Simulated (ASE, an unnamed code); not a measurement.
## Gaps and forces of SiC(111) slab, H on both faces (450 atoms) up the ladder of functionals

What does exact exchange change in SiC(111) slab, H on both faces (450 atoms)?

Method: Kohn-Sham DFT, PBE+D3(BJ), PAW (set soft_2), plane waves, in the unnamed code.

This is a report of a sequence of runs, with most program output left out.

## Step 1: Set-up

The cell holds 450 atoms: 200 Si, 200 C and 50 H. Cell: a = 15.415 Å, b = 15.415 Å, c = 30.820 Å, α = 90.0°, β = 90.0°, γ = 60.0°. It derives from SiC (zinc-blende). Zinc-blende SiC (a = 4.36 Å), (111) slab of 16 atomic planes, 5 x 5 surface cells, H on the broken bonds of both faces, 10 Å of vacuum; displaced by a Gaussian of 0.02 Å. Regions: slab, 400 atoms (200 Si and 200 C); hydrogen, 50 atoms (50 H). Vacuum lies along c.

Limits known from the start: Beside vacuum, support functions can miss their usual error bounds without a warning. Only the Γ point is sampled, in a cell whose shortest periodic width is 13 Å.

## Step 2: Plane-wave single point

The first run fixes the reference, at a cutoff of 420 eV.

File input.yaml:

```yaml
crystal:
  lattice:
    - [15.41493, 0.0, 0.0]
    - [7.70746, 13.34972, 0.0]
    - [0.0, 0.0, 30.82004]
  atoms:
    - { symbol: Si, position: [0.13199, 0.1322, 0.21789] }
    - { symbol: C, position: [0.20097, 0.0003, 0.19879] }
    - { symbol: Si, position: [0.06336, 0.06719, 0.29873] }
    - { symbol: C, position: [0.13215, 0.13496, 0.27963] }
    - { symbol: Si, position: [0.00252, 0.99987, 0.3815] }
    - { symbol: C, position: [0.06699, 0.06648, 0.36062] }
    - { symbol: Si, position: [0.13494, 0.13095, 0.46372] }
    - { symbol: C, position: [0.00082, 0.99835, 0.4426] }
    - { symbol: Si, position: [0.06639, 0.06769, 0.5451] }
    - { symbol: C, position: [0.13043, 0.13619, 0.52434] }
    - { symbol: Si, position: [0.00032, 0.00106, 0.62675] }
    - { symbol: C, position: [0.06701, 0.06642, 0.60556] }
    - { symbol: Si, position: [0.13369, 0.13269, 0.70834] }
    - { symbol: C, position: [0.19927, 0.99942, 0.68892] }
    - { symbol: Si, position: [0.06596, 0.06629, 0.79039] }
    - { symbol: C, position: [0.13324, 0.13477, 0.76983] }
    - { symbol: Si, position: [0.13306, 0.33398, 0.21811] }
    - { symbol: C, position: [0.20021, 0.2018, 0.19611] }
    - { symbol: Si, position: [0.0674, 0.26517, 0.29863] }
    - { symbol: C, position: [0.13163, 0.33276, 0.27954] }
    - { symbol: Si, position: [0.00068, 0.19917, 0.38075] }
    - { symbol: C, position: [0.06713, 0.26529, 0.36114] }
    - { symbol: Si, position: [0.13252, 0.33325, 0.46377] }
    - { symbol: C, position: [0.99877, 0.19907, 0.44213] }
    - { symbol: Si, position: [0.06623, 0.26673, 0.54477] }
    - { symbol: C, position: [0.13286, 0.3316, 0.52479] }
    - { symbol: Si, position: [0.00209, 0.20119, 0.62689] }
    - { symbol: C, position: [0.06963, 0.26594, 0.60665] }
    - { symbol: Si, position: [0.13618, 0.3311, 0.70761] }
    - { symbol: C, position: [0.19827, 0.19956, 0.68781] }
    - { symbol: Si, position: [0.06799, 0.2652, 0.78964] }
    - { symbol: C, position: [0.13381, 0.33084, 0.76904] }
    [... 412 atom lines left out ...]
    - { symbol: H, position: [0.99952, 0.40212, 0.16331] }
    - { symbol: H, position: [0.86706, 0.46761, 0.83719] }
    - { symbol: H, position: [0.0014, 0.59992, 0.16231] }
    - { symbol: H, position: [0.86755, 0.66604, 0.83817] }
    - { symbol: H, position: [0.99947, 0.79855, 0.1619] }
    - { symbol: H, position: [0.8661, 0.867, 0.83847] }
kpoints:
  mp_grid: { grid: [1, 1, 1] }
hamiltonian:
  xc: pbe
  dispersion: d3bj
scf:
  occupations: { method: fixed }
output:
  forces: true
  populations: true
  dos:
    method: { smearing: { sigma: 0.08 } }
    de: 0.1
    projected:
      site_lists:
        C: [C]
        H: [H]
        Si: [Si]
        hydrogen: [400, 401, 402, 403, 404, 405, 406, 407, 408, 409, 410, 411, 412, 413, 414, 415, 416, 417, 418, 419, 420, 421, 422, 423, 424, 425, 426, 427, 428, 429, 430, 431, 432, 433, 434, 435, 436, 437, 438, 439, 440, 441, 442, 443, 444, 445, 446, 447, 448, 449]
  eigenvalues: true
  write_density: true
  write_potential: true
  volumetric_format: npy
```

Command:

```sh
$ dft run input.yaml --threads 32 --pin off --max-ram 143360MiB --backend cuda --events-out ev --progress --plain --runs-dir out
```

The job ended after 6.5 s (1 × NVIDIA GB200 with 32 threads of Arm Neoverse V2, shared host; peak memory 2.9 GiB).

That memory is the host's; the program planned up to 22 GiB on the GPU. Forces of this run were stored rounded, and per-atom blocks of the log weren't kept.

The program notes that the exchange-correlation potential is rough where the density is thin.

Read from the output:

```
free energy                                      : -178328.9407 eV
free energy per atom                             : -396.2865 eV/atom
SCF cycles                                       : 9
r.m.s. force component                           : 0.6284 eV/Å
longest force                                    : 4.022 eV/Å
Fermi energy                                     : 4.876 eV
gap (highest filled to lowest empty level) : 1.519 eV
spilling of the projection                       : 0.01009
```

The r.m.s. force component of 0.63 eV/Å sets the scale for the differences below.

## Step 3: Functional HSE06+D3(BJ)

HSE06 mixes in a quarter of exact exchange at short range, which counters self-interaction, at a higher cost. Besides, the parameters of the dispersion term change with the functional.

This step: Kohn-Sham DFT, HSE06+D3(BJ), PAW (set soft_2), plane waves (unnamed code).

input.yaml: that of step 2 with these lines changed.

```diff
@@ -10,3 +10,3 @@
 hamiltonian:
-  xc: pbe
+  xc: hse06
   dispersion: d3bj
@@ -27,4 +27 @@
   eigenvalues: true
-  write_density: true
-  write_potential: true
-  volumetric_format: npy
```

Elapsed: 67 s, on 1 × NVIDIA GB200 with 32 threads; peak memory 10 GiB.

That memory is the host's.

Forces differ from the reference by 46 meV/Å r.m.s., 7.3 % of their size; the gap by +0.92 eV. It took 67 s and 21 cycles; the reference's time can't be set against it, since the two runs asked for unlike analyses.

The run gave:

```
free energy                                      : -178464.2240 eV
free energy per atom                             : -396.5872 eV/atom
SCF cycles                                       : 21
r.m.s. force component                           : 0.6487 eV/Å
longest force                                    : 4.114 eV/Å
Fermi energy                                     : 4.256 eV
gap (highest filled to lowest empty level) : 2.436 eV
spilling of the projection                       : 0.01059
```

Length of the force by element:

| element | coordination | atoms | mean length of the force (eV/Å) | spread | least | most |
| --- | --- | --- | --- | --- | --- | --- |
| C | all | 200 | 1.09 | 0.559 | 0.236 | 4.11 |
| H | all | 50 | 0.541 | 0.562 | 0.0615 | 2.67 |
| Si | all | 200 | 0.995 | 0.438 | 0.198 | 2.51 |

Löwdin charges by element (they lack the spilled electrons, 0.039 e an atom on average):

| element | coordination | atoms | mean charge (e) | spread | least | most |
| --- | --- | --- | --- | --- | --- | --- |
| C | all | 200 | -0.999 | 0.0202 | -1.03 | -0.933 |
| H | all | 50 | 0.0536 | 0.154 | -0.113 | 0.224 |
| Si | all | 200 | 1.07 | 0.0467 | 0.933 | 1.15 |

By region:

| region | atoms | mean length of the force (eV/Å) |
| --- | --- | --- |
| slab | 400 | 1.04 |
| hydrogen | 50 | 0.541 |

States in the cell by windows of 1 eV, zero at the Fermi level; some projections on atomic orbitals stand beside the total:

| from (eV) | to (eV) | total | C p | Si p | Si s | C s |
| --- | --- | --- | --- | --- | --- | --- |
| -10 | -9 | 16.8 | 8.0 | 4.3 | 3.7 | 0.4 |
| -9 | -8 | 140.1 | 67.7 | 24.1 | 37.8 | 6.0 |
| -8 | -7 | 112.9 | 54.6 | 16.0 | 27.0 | 10.6 |
| -7 | -6 | 71.3 | 34.6 | 15.3 | 8.2 | 9.2 |
| -6 | -5 | 136.1 | 73.8 | 42.0 | 8.1 | 6.0 |
| -5 | -4 | 155.5 | 87.0 | 46.0 | 7.8 | 5.3 |
| -4 | -3 | 211.1 | 129.3 | 60.4 | 7.4 | 5.6 |
| -3 | -2 | 209.6 | 140.0 | 52.3 | 3.7 | 3.5 |
| -2 | -1 | 137.9 | 104.6 | 27.2 | 0.5 | 0.6 |
| -1 | 0 | 57.1 | 47.5 | 7.2 | 0.1 | 0.2 |
| 0 | 1 | 1.5 | 1.3 | 0.1 | 0.0 | 0.0 |
| 1 | 2 | 0.0 | 0.0 | 0.0 | 0.0 | 0.0 |
| 2 | 3 | 18.9 | 0.7 | 9.6 | 0.4 | 5.0 |
| 3 | 4 | 29.1 | 3.0 | 13.4 | 1.2 | 5.8 |
| 4 | 5 | 51.3 | 7.2 | 22.1 | 2.3 | 7.0 |

The curve was stored every 0.100 eV, coarse against its broadening of 0.08 eV, so these counts are rough.

With fixed occupations the program's Fermi level is the highest filled level; weight inside the gap is the broadening of levels at its edges.

Between -18 and -10 eV lie 400 more states.

Not all projections were asked for or kept, so they needn't add up to the total.

The levels nearest the highest filled one (over half full), pooled over k-points and spins:

| level less the highest filled one (eV) | occupation |
| --- | --- |
| -0.482 | 2 |
| -0.451 | 2 |
| -0.351 | 2 |
| -0.321 | 2 |
| -0.0436 | 2 |
| 0 | 2 |
| 2.44 | 0 |
| 2.45 | 0 |
| 2.47 | 0 |
| 2.49 | 0 |
| 2.50 | 0 |
| 2.51 | 0 |

## Step 4: Functional r2SCAN+D3(BJ) (500 eV)

The meta-GGA r2SCAN uses the kinetic energy density as well as the density and its gradient. Besides, the parameters of the dispersion term change with the functional and the cutoff goes from 420 to 500 eV.

This step: Kohn-Sham DFT, r2SCAN+D3(BJ), PAW (set soft_2), plane waves (unnamed code).

input.yaml: that of step 3 with these lines changed.

```diff
@@ -10,3 +10,3 @@
 hamiltonian:
-  xc: hse06
+  xc: r2scan
   dispersion: d3bj
```

The job ended after 9.3 s (1 × NVIDIA GB200 with 32 threads; peak memory 3.5 GiB; 28 s of CPU time).

That memory is the host's; the program planned up to 28.2 GiB on the GPU.

Notices of the run: dispersion damping borrowed.

Forces differ from the reference by 46 meV/Å r.m.s., 7.3 % of their size; the gap by +0.34 eV. It took 9.3 s and 9 cycles; the reference's time can't be set against it, since the two runs asked for unlike analyses.

## Step 5: Functional LDA (no dispersion)

LDA has no gradient correction and tends to overbind. Besides, the dispersion term is dropped.

This step: Kohn-Sham DFT, LDA, PAW (set soft_2), plane waves (unnamed code).

input.yaml: that of step 4 with these lines changed.

```diff
@@ -10,4 +10,3 @@
 hamiltonian:
-  xc: r2scan
-  dispersion: d3bj
+  xc: lda
 scf:
```

Elapsed: 6.1 s, on 1 × NVIDIA GB200 with 32 threads; peak memory 2.8 GiB.

That memory is the host's; the program planned up to 22.1 GiB on the GPU.

Keys that differ from the reference: hamiltonian.dispersion removed and hamiltonian.xc = "lda".

Forces differ from the reference by 66 meV/Å r.m.s., 11 % of their size; the gap by -0.030 eV.

## Step 6: Functional HSE06+D3(BJ), support functions

HSE06 mixes in a quarter of exact exchange at short range, which counters self-interaction, at a higher cost. Besides, the parameters of the dispersion term change with the functional and the basis becomes support functions.

This step: Kohn-Sham DFT, HSE06+D3(BJ), PAW (set soft_2), localised support functions (medium) (unnamed code).

input.yaml, the sections that differ from step 5:

```yaml
hamiltonian:
  xc: hse06
  dispersion: d3bj
scf:
  occupations: { method: fixed }
  eigensolver: { kind: { support_functions: { accuracy: medium } } }
  mixing: { beta: 0.2 }
  max_iter: 150
output:
  forces: true
  populations: true
  dos:
    method: { smearing: { sigma: 0.08 } }
    de: 0.1
    projected:
      site_lists:
        C: [C]
        H: [H]
        Si: [Si]
        hydrogen: [400, 401, 402, 403, 404, 405, 406, 407, 408, 409, 410, 411, 412, 413, 414, 415, 416, 417, 418, 419, 420, 421, 422, 423, 424, 425, 426, 427, 428, 429, 430, 431, 432, 433, 434, 435, 436, 437, 438, 439, 440, 441, 442, 443, 444, 445, 446, 447, 448, 449]
# crystal, kpoints: as in step 5
```

The job ended after 29 s (1 × NVIDIA GB200 with 32 threads; peak memory 4.8 GiB).

That memory is the host's; the program planned up to 22.9 GiB on the GPU.

The program notes that the band table was not solved further than the SCF left it and it switched symmetry off.

Keys that differ from the reference: hamiltonian.xc = "hse06", support_functions.accuracy = "medium", scf.max_iter = 150 and scf.mixing.beta = 0.2.

Forces differ from the reference by 47 meV/Å r.m.s., 7.5 % of their size; the gap by +0.92 eV. It took 29 s and 19 cycles; the reference's time can't be set against it, since the two runs asked for unlike analyses. Against plane waves with the same functional the forces differ by 1.8 meV/Å r.m.s.

## Step 7: Functional PBE0+D3(BJ)

PBE0 mixes in a quarter of exact exchange at all ranges. Besides, the parameters of the dispersion term change with the functional.

This step: Kohn-Sham DFT, PBE0+D3(BJ), PAW (set soft_2), plane waves (unnamed code).

input.yaml, the sections that differ from step 6:

```yaml
hamiltonian:
  xc: pbe0
  dispersion: d3bj
scf:
  occupations: { method: fixed }
output:
  forces: true
  populations: true
  dos:
    method: { smearing: { sigma: 0.08 } }
    de: 0.1
    projected:
      site_lists:
        C: [C]
        H: [H]
        Si: [Si]
        hydrogen: [400, 401, 402, 403, 404, 405, 406, 407, 408, 409, 410, 411, 412, 413, 414, 415, 416, 417, 418, 419, 420, 421, 422, 423, 424, 425, 426, 427, 428, 429, 430, 431, 432, 433, 434, 435, 436, 437, 438, 439, 440, 441, 442, 443, 444, 445, 446, 447, 448, 449]
  eigenvalues: true
# crystal, kpoints: as in step 6
```

Elapsed: 67 s, on 1 × NVIDIA GB200 with 32 threads; peak memory 9.9 GiB; 3.6 min of CPU time.

That memory is the host's; the program planned up to 31.3 GiB on the GPU.

Forces differ from the reference by 48 meV/Å r.m.s., 7.6 % of their size; the gap by +1.6 eV. It took 67 s and 21 cycles; the reference's time can't be set against it, since the two runs asked for unlike analyses.

## Step 8: Functional PBEsol+D3(BJ)

PBEsol restores the gradient expansion of exchange for slowly varying densities and usually gives shorter bonds in solids than PBE. Besides, the parameters of the dispersion term change with the functional.

This step: Kohn-Sham DFT, PBEsol+D3(BJ), PAW (set soft_2), plane waves (unnamed code).

input.yaml: that of step 7 with these lines changed.

```diff
@@ -10,3 +10,3 @@
 hamiltonian:
-  xc: pbe0
+  xc: pbesol
   dispersion: d3bj
```

It took 5.8 s on 1 × NVIDIA GB200 with 32 threads; peak memory 2.8 GiB.

That memory is the host's; the program planned up to 22 GiB on the GPU.

Forces differ from the reference by 42 meV/Å r.m.s., 6.7 % of their size; the gap by -0.098 eV.

## Step 9: Functional B3LYP+D3(BJ)

B3LYP mixes in a fifth of exact exchange at all ranges, with LYP correlation. Besides, the parameters of the dispersion term change with the functional.

This step: Kohn-Sham DFT, B3LYP+D3(BJ), PAW (set soft_2), plane waves (unnamed code).

input.yaml: that of step 8 with these lines changed.

```diff
@@ -10,3 +10,3 @@
 hamiltonian:
-  xc: pbesol
+  xc: b3lyp
   dispersion: d3bj
```

Elapsed: 65 s, on 1 × NVIDIA GB200 with 32 threads; peak memory 10 GiB.

That memory is the host's; the program planned up to 31.3 GiB on the GPU.

Forces differ from the reference by 73 meV/Å r.m.s., 12 % of their size; the gap by +1.6 eV. It took 65 s and 21 cycles; the reference's time can't be set against it, since the two runs asked for unlike analyses.

## Step 10: Functional PBE0+D3(BJ), support functions

PBE0 mixes in a quarter of exact exchange at all ranges. Besides, the parameters of the dispersion term change with the functional and the basis becomes support functions.

This step: Kohn-Sham DFT, PBE0+D3(BJ), PAW (set soft_2), localised support functions (medium) (unnamed code).

input.yaml, the sections that differ from step 9:

```yaml
hamiltonian:
  xc: pbe0
  dispersion: d3bj
scf:
  occupations: { method: fixed }
  eigensolver: { kind: { support_functions: { accuracy: medium } } }
  mixing: { beta: 0.2 }
  max_iter: 150
output:
  forces: true
  populations: true
  dos:
    method: { smearing: { sigma: 0.08 } }
    de: 0.1
    projected:
      site_lists:
        C: [C]
        H: [H]
        Si: [Si]
        hydrogen: [400, 401, 402, 403, 404, 405, 406, 407, 408, 409, 410, 411, 412, 413, 414, 415, 416, 417, 418, 419, 420, 421, 422, 423, 424, 425, 426, 427, 428, 429, 430, 431, 432, 433, 434, 435, 436, 437, 438, 439, 440, 441, 442, 443, 444, 445, 446, 447, 448, 449]
# crystal, kpoints: as in step 9
```

Elapsed: 2.2 min, on 1 × NVIDIA GB200 with 32 threads; peak memory 6.8 GiB.

That memory is the host's; the program planned up to 79.3 GiB on the GPU.

Keys that differ from the reference: hamiltonian.xc = "pbe0", support_functions.accuracy = "medium", scf.max_iter = 150 and scf.mixing.beta = 0.2.

Forces differ from the reference by 49 meV/Å r.m.s., 7.8 % of their size; the gap by +1.6 eV. It took 2.2 min and 20 cycles; the reference's time can't be set against it, since the two runs asked for unlike analyses. Against plane waves with the same functional the forces differ by 1.9 meV/Å r.m.s.

## Step 11: Another try, on a changed input

The input is spoilt on purpose; the run shows how that looks.

This step: Kohn-Sham DFT, lda+u+D3(BJ), PAW (set soft_2), plane waves (unnamed code).

input.yaml, the sections that differ from step 10:

```yaml
hamiltonian:
  xc: lda+u
  dispersion: d3bj
scf:
  occupations: { method: fixed }
  max_iter: 75
output:
  forces: true
# crystal, kpoints: as in step 10
```

Wall time 0.03 s (32 threads); peak memory 0.018 GiB.

The run ended with an error.

The program's message: “Error: YAML parse error: error: line 460 column 7: hamiltonian.xc: unknown variant `lda+u`, expected one of `lda`, `lda-pw`, `pw92`, `pbe`, `pbesol`, `rpbe`, `revpbe`, `blyp`, `pbe0`, `revpbe0`, `b3ly …”

The fault in the input: an unknown functional (hamiltonian.xc = "lda+u"). The fix is to type the functional by a name that the program lists.

## Step 12: A repeat

The input is that of the reference in all keys that bear on the result, so the run is a repeat.

This step: Kohn-Sham DFT, PBE+D3(BJ), PAW (set soft_2), plane waves (unnamed code).

File input.yaml:

```yaml
crystal:
  lattice:
    - [15.41493, 0.0, 0.0]
    - [7.70746, 13.34972, 0.0]
    - [0.0, 0.0, 30.82004]
  atoms:
    [... the 450 atom lines of step 2 ...]
kpoints:
  mp_grid: { grid: [1, 1, 1], shift: [0.0, 0.0, 0.0] }
hamiltonian:
  xc: pbe
  dispersion: d3bj
scf:
  occupations: { method: fixed }
output:
  forces: true
  populations: intrinsic
  dos:
    method: { smearing: { sigma: 0.15 } }
    de: 0.1
    projected:
      site_lists:
        C: [C]
        H: [H]
        Si: [Si]
        hydrogen: [400, 401, 402, 403, 404, 405, 406, 407, 408, 409, 410, 411, 412, 413, 414, 415, 416, 417, 418, 419, 420, 421, 422, 423, 424, 425, 426, 427, 428, 429, 430, 431, 432, 433, 434, 435, 436, 437, 438, 439, 440, 441, 442, 443, 444, 445, 446, 447, 448, 449]
  eigenvalues: true
```

It took 5.8 s on 1 × NVIDIA GB200 with 32 threads; peak memory 2.8 GiB; 22 s of CPU time.

That memory is the host's; the program planned up to 22 GiB on the GPU.

Forces differ from the reference by 0 meV/Å r.m.s., 0 % of their size.

(Part 1 of 2 ends here.)

[Logs are printed without paths, hosts, clocks, repeated set-up lines and the standing remarks that a program may print on its own settings, such as how far it seeks lower states.]

[Hosts, paths, dates, database ids (printed as entryN), source tags and the programs' standing remarks are cut or masked in the printed files.]
